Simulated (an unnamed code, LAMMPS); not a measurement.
# How settings change the result for Al2O3 with crystalline order left by the classical run (155 atoms), part 4 of 4

One fixed geometry of Al2O3 with crystalline order left by the classical run (155 atoms) is solved on a ladder of settings. A setting counts as converged where the r.m.s. difference of forces stays under 1 % of the r.m.s. force.

unnamed code; Kohn-Sham DFT, PBE, PAW (set soft_2), plane waves.

The cell: 62 Al and 93 O. The quench rate of 20 K/ps is many orders above laboratory rates. The network of bonds at the start is that of the classical potential that made the cell. Only the Γ point is sampled, in a cell whose shortest periodic width is 12 Å.

So far. Step 9 (Functional PBE0): Forces differ from the reference by 82 meV/Å r.m.s., 20 % of their size; the pressure by -6.6 GPa and the gap by +2.5 eV. It took 13 min and 16 cycles; the reference's time can't be set against it, since the two runs asked for unlike analyses. Step 10 (A changed input): The fault in the input: spin-orbit coupling on scalar files (hamiltonian.pseudopotentials.kind = "nc", magnetization.spin_orbit = true and magnetization.spin_polarized = true).

### 14. Distances and neighbours

Bonds and neighbours are counted at the geometry of the runs.

Density 3.36 g/cm³, 10.08 Å³ an atom.

Pair distribution functions g(r), in bins of 0.1 Å:

| r (Å) | total | O-O | O-Al | Al-Al |
| --- | --- | --- | --- | --- |
| 1.55 | 0.00 | 0.00 | 0.00 | 0.00 |
| 1.65 | 0.07 | 0.00 | 0.15 | 0.00 |
| 1.75 | 3.45 | 0.00 | 7.19 | 0.00 |
| 1.85 | 3.37 | 0.00 | 7.02 | 0.00 |
| 1.95 | 1.00 | 0.00 | 2.07 | 0.00 |
| 2.05 | 0.32 | 0.00 | 0.67 | 0.00 |
| 2.15 | 0.20 | 0.00 | 0.42 | 0.00 |
| 2.25 | 0.08 | 0.00 | 0.17 | 0.00 |
| 2.35 | 0.21 | 0.05 | 0.39 | 0.00 |
| 2.45 | 0.17 | 0.24 | 0.18 | 0.00 |
| 2.55 | 0.60 | 1.41 | 0.20 | 0.00 |
| 2.65 | 0.97 | 2.11 | 0.37 | 0.18 |
| 2.75 | 1.79 | 4.36 | 0.29 | 0.51 |
| 2.85 | 1.73 | 3.62 | 0.34 | 1.67 |
| 2.95 | 1.69 | 2.58 | 0.49 | 3.24 |
| 3.05 | 1.30 | 1.74 | 0.35 | 3.20 |
| 3.15 | 1.24 | 1.25 | 0.65 | 2.99 |
| 3.25 | 1.09 | 0.93 | 0.84 | 2.21 |
| 3.35 | 1.12 | 0.79 | 1.08 | 2.02 |
| 3.45 | 1.12 | 0.75 | 1.26 | 1.52 |
| 3.55 | 0.89 | 0.41 | 1.22 | 0.98 |
| 3.65 | 1.03 | 0.73 | 1.38 | 0.68 |
| 3.75 | 0.80 | 0.35 | 1.24 | 0.46 |
| 3.85 | 0.80 | 0.19 | 1.37 | 0.44 |
| 3.95 | 0.79 | 0.22 | 1.29 | 0.58 |
| 4.05 | 0.70 | 0.30 | 1.04 | 0.59 |
| 4.15 | 0.96 | 0.38 | 1.54 | 0.53 |
| 4.25 | 0.94 | 0.40 | 1.41 | 0.72 |
| 4.35 | 0.98 | 0.48 | 1.38 | 0.89 |
| 4.45 | 1.08 | 1.02 | 1.31 | 0.56 |
| 4.55 | 1.19 | 1.22 | 1.19 | 1.16 |
| 4.65 | 1.00 | 1.18 | 0.94 | 0.75 |
| 4.75 | 0.99 | 1.35 | 0.80 | 0.75 |
| 4.85 | 1.08 | 1.41 | 0.96 | 0.66 |
| 4.95 | 0.91 | 1.24 | 0.59 | 1.11 |
| 5.05 | 0.97 | 1.28 | 0.75 | 0.94 |
| 5.15 | 0.93 | 1.38 | 0.64 | 0.78 |
| 5.25 | 0.95 | 1.30 | 0.65 | 1.10 |
| 5.35 | 1.02 | 1.51 | 0.69 | 0.93 |
| 5.45 | 1.04 | 1.48 | 0.60 | 1.39 |
| 5.55 | 1.20 | 1.81 | 0.75 | 1.20 |
| 5.65 | 1.10 | 1.47 | 0.77 | 1.28 |
| 5.75 | 1.10 | 1.07 | 1.00 | 1.47 |

Bonds by pair of elements; cutoffs follow the first minimum of g(r), held within bounds set by covalent radii, and pairs that aren't listed don't count as bonded:

```
pair A-B  cutoff (Å)  bonds  mean length (Å)  spread (Å)  shortest (Å)  B about A  A about B
    O-Al        2.27    277             1.85       0.104          1.69       2.98       4.47
```

How many atoms have how many bonded neighbours:

| element | mean | 2 | 3 | 4 | 5 | 6 |
| --- | --- | --- | --- | --- | --- | --- |
| Al | 4.47 | 0 | 0 | 37 | 21 | 4 |
| O | 2.98 | 9 | 77 | 7 | 0 | 0 |

Oxygen atoms by the number of network formers (Si, P, Ge, B, Al, As, Ga) bound to them:

| network formers bound to O | O atoms | per cent |
| --- | --- | --- |
| 0 | 0 | 0 |
| 1 | 0 | 0 |
| 2 | 9 | 9.7 |
| 3 | 77 | 82.8 |
| 4 | 7 | 7.5 |

Network units: each former by its oxygen neighbours and how many of them bridge to another former:

```csv
former,O neighbours,bridging O,atoms
Al,4,4,37
Al,5,5,21
Al,6,6,4
```

Rings of the network by King's shortest-path rule, up to 12 atoms, one path for each pair of neighbours; H, halogens, alkali and alkaline-earth atoms are left out, and the last column divides by all other atoms, bonded or not:

```
ring size (atoms)  rings  per network atom
                4     26             0.168
                6     95             0.613
                8    132             0.852
               10     25             0.161
               12      2             0.013
```

For some of the pairs, g(r) has its first main peak near 2.8 Å (O-O) and 1.8 Å (O-Al). With the cutoffs above, 60 % of Al atoms have 4 and 83 % of O atoms have 3 bonded neighbours. 10 % of the oxygens bridge two formers (Al) and 0 % are non-bridging; 83 % join three; 8 % join four. The commonest Al unit has 4 oxygens, 4 of them shared with other formers (37 of 62 atoms). Rings of 8 atoms are the most common (47 % of those counted); sizes run from 4 to 12, where the search stops.

Local excerpt of 8 atoms (numbers count through the whole input) about Al21, which has 6 bonded neighbours where the commonest count for Al is 4; x, y, z are measured from there.

```csv
atom,x,y,z,distance (Å),bonds,Löwdin charge (e),Fx,Fy,Fz (eV/Å)
Al21,0.00,0.00,0.00,0.00,6,1.26,0.68,-0.21,-0.38
O74,-1.41,0.25,-1.13,1.83,3,-0.81,-0.51,-0.43,0.36
O68,0.69,1.73,-0.13,1.87,3,-0.82,-0.73,0.25,0.72
O144,1.53,-0.74,0.85,1.90,3,-0.81,-0.19,-0.38,-0.65
O99,-0.97,0.45,1.60,1.93,3,-0.80,0.00,0.41,-0.30
O112,-0.64,-1.98,-0.06,2.09,3,-0.82,-0.21,0.85,0.13
O139,1.07,-0.56,-1.78,2.15,3,-0.80,-0.07,-0.13,0.50
Al57,1.73,1.67,-1.55,2.86,4,1.33,0.46,-0.90,0.13
```

The column of bonds counts only the pairs O-Al within 2.27 Å; other neighbours, such as metal atoms beside each other in a compound, aren't counted, and periodic images can show an atom twice.

### 15. Outcome

| Item | Value |
| --- | --- |
| free energy per atom | -556.8200 eV/atom |
| pressure | 1.652 GPa |
| r.m.s. force component | 0.4072 eV/Å |
| gap (highest filled to lowest empty level) | 3.58 eV |
| wall time of the 7 DFT runs | 23 min |

Tightening the reference moves its forces by 0.16 % with a cutoff of 600 eV, within the tolerance. No finished run tests a denser k-mesh on its own, so convergence there is open. Among the changes of functional, dispersion, potentials or spin set against this reference, functional PBE0 moves the forces most, by 82 meV/Å r.m.s. (20 %). The gap changes by +2.48 eV with PBE0.

Between filled and empty levels lie 3.58 eV (at Γ alone); a semilocal functional tends to put such gaps too low. In a disordered cell it changes from sample to sample, and tail or defect levels can set it. Forces differ by site in this geometry: O atoms with 2 neighbours bear 0.99 eV/Å on average, against 0.69 eV/Å for those with 3. With the cutoffs above, 60 % of Al atoms have 4 and 83 % of O atoms have 3 bonded neighbours. 10 % of the oxygens bridge two formers (Al) and 0 % are non-bridging; 83 % join three; 8 % join four.

Caveats: In the spin-polarised runs the search for a state of lower energy was switched off. The geometry was minimised with a classical potential after classical dynamics and isn't relaxed at this level: its force components are 0.41 eV/Å r.m.s. The stress is far from hydrostatic: its diagonal is 5.2, 0.8, -1.0 GPa, compression counted positive. The pressure of 1.7 GPa belongs to a cell and atoms that aren't relaxed at this level. Charged cells carry a uniform neutralising background, with no correction for images.

Against the measurements quoted at the start:

```
            quantity  measured  this cell  difference  method of the measurement
number of O about Al      4.73       4.47      -5.5 %               27Al MAS NMR
```

The cell differs from the measured neighbour counts by up to 5.5 %. The network comes from the model that made the cell; DFT did not move the atoms, so distances and counts test that model. Our coordination numbers hang on a cutoff, and experiments count neighbours in their own ways.

Measured cost of this study's runs, whether or not they are used above (Al2O3, 155 atoms), on shared hosts:

| program | run | level | charge | k-mesh | cutoff | hardware | runs | wall time |
| --- | --- | --- | --- | --- | --- | --- | --- | --- |
| unnamed code | SCF and DOS | PBE | 0 | 1×1×1 | 420 eV | 4 threads of Arm Neoverse V1 | 1 | 58 s |
| unnamed code | SCF and DOS | r2SCAN+rVV10 | 0 | 1×1×1 | 500 eV | 4 threads of Arm Neoverse V1 | 1 | 3.3 min |
| unnamed code | SCF and DOS | PBE | 0 | 1×1×1 | 600 eV | 4 threads of Arm Neoverse V1 | 1 | 84 s |
| unnamed code | SCF and DOS | r2SCAN | 0 | 1×1×1 | 500 eV | 4 threads of Arm Neoverse V1 | 2 | 1.7 to 1.8 min each |
| unnamed code | SCF and DOS | PBE, spin-polarised | -1 | 1×1×1 | 420 eV | 4 threads of Arm Neoverse V1 | 1 | 73 s |
| unnamed code | SCF and DOS | PBE0 | 0 | 1×1×1 | 420 eV | 4 threads of Arm Neoverse V1 | 1 | 13 min |

[Logs are printed without paths, hosts, clocks, repeated set-up lines and the standing remarks that a program may print on its own settings, such as how far it seeks lower states.]

[Hosts, paths, dates, database ids (printed as entryN), source tags and the programs' standing remarks are cut or masked in the printed files.]
